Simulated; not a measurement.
# Is the response still linear at 0.35 V/Å? 2H-MoTe2 3 layers, 2H (AA')

The dipole of a slab grows in proportion to a weak field along its normal. Does the weak-field slope carry to a strong field?

How it was computed: unnamed code, plane waves with PAW datasets (the program's set soft_2), PBE-D4; atoms held at their relaxed places, 18 Å of vacuum, dipole correction, cell area 10.62 Å², 18×18 k-points, smearing 0.02585 eV. Without field the slab has a gap of 0.74 eV.

```
  run  field (V/Å)  dipole (e·Å)
run 1        −0.10      −0.11130
run 2         0.00       0.00000
run 3         0.10       0.11130
run 4         0.35             ?
```

Q: Estimate the withheld value from the rows shown.

A least-squares line through the 3 rows shown has slope 1.113000 and intercept 0.000000; no row lies more than 0.00001 e·Å off it. A perfect conductor with that slope would be 180.95 × 1.11300 / 10.62 = 18.96 Å thick. At 0.35 it gives 1.113000 × 0.35 + 0.000000 = 0.38955 e·Å, beyond the rows fitted. Rounding and scatter of the rows alone allow about ±0.00002 e·Å there.

The run itself gives 0.38975 e·Å: a miss of +0.00020 e·Å. That is under 1 % of the induced dipole, so the response is still linear.

**Limits.** Ions are held, so this is the electronic response. Of the series that stay linear within 1 %, this collection keeps about one in seven, and it keeps all that bend. Spin-orbit coupling is left out, which changes the bands of elements this heavy.

Wall times in the study that this comes from, which may hold more runs than are used here (Te2Mo, 9 atoms, cutoff 420 eV), all on 8 threads of Arm Neoverse V1, shared host:

| run | level | k-mesh | runs | wall time |
| --- | --- | --- | --- | --- |
| cell relaxation | PBE-D4 | 12×12×1 | 1 | 2.8 min |
| SCF, bands and DOS | PBE-D4 | 18×18×1 | 2 | 50 to 55 s each |
| SCF and bands | PBE-D4 | 18×18×1 | 4 | 45 to 46 s each |
| relaxation of atoms | PBE-D4 | 12×12×1 | 2 | 32 to 33 s each |
| SCF and bands | PBE, spin-orbit | 12×12×1 | 2 | 4 to 5.3 min each |

[Logs are printed without paths, hosts, clocks, repeated set-up lines and the standing remarks that a program may print on its own settings, such as how far it seeks lower states.]
